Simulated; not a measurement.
Stack of 1T-SbSeBr under In2Se2, shifted by a third of the diagonal in a perpendicular field. The cell holds 7 atoms: 1 Br, 1 Sb, 3 Se and 2 In. Its edges and angles: a = 4.026 Å, b = 4.026 Å, c = 29.704 Å, α = 90.0°, β = 90.0°, γ = 120.0°. Regions: layer 1: 1T-SbSeBr, 3 atoms (1 Br, 1 Sb and 1 Se); layer 2: In2Se2, 4 atoms (2 Se and 2 In). Vacuum lies along c. The calculation used plane-wave DFT, PBE-D3(BJ), built-in PAW (and 4 further levels or steps), with cutoff 420 eV, 12×12×1 k-mesh, smearing width 0.02585 eV, 2 layers, stack of 1T-SbSeBr under In2Se2, shifted by a third of the diagonal, PAW set soft 2 in one of its runs. The gap without field is 1.03 eV and the ionisation energy, upper face is 5.52 eV. The electron affinity, upper face is 4.49 eV and the step between the vacuum levels is -0.460 eV. The equivalent conductor thickness, atoms held is 12.7 Å, the equivalent conductor thickness, atoms relaxed is 12.9 Å and the largest split over 2k that stays linear in k at 0.1 V/Å is 0.710 eV Å. It took 12 runs, 13 min in all on 4 threads of AMD EPYC 7R13 (Zen 3), shared host (the runs of this entry). The induced dipole equals that of a perfect conductor 12.70 Å thick, while the outer atoms lie 11.70 Å apart; an out-of-plane ε follows only once a thickness t is chosen, by 1 − 1/ε = 12.70 Å / t. The two faces differ: the vacuum level above lies 0.46 eV lower than the one below. The program's warnings: xc potential rough in thin density. Semilocal functionals give gaps that are too small, and excitons are not included. The field series itself is without spin-orbit coupling.

[Hosts, paths, dates, database ids (printed as entryN), source tags and the programs' standing remarks are cut or masked in the printed files.]

[Maps of the electrostatic potential energy from the program leave out the sawtooth potential of an applied field or a dipole correction, so their vacuum need not be flat; planar profiles and work functions include it.]
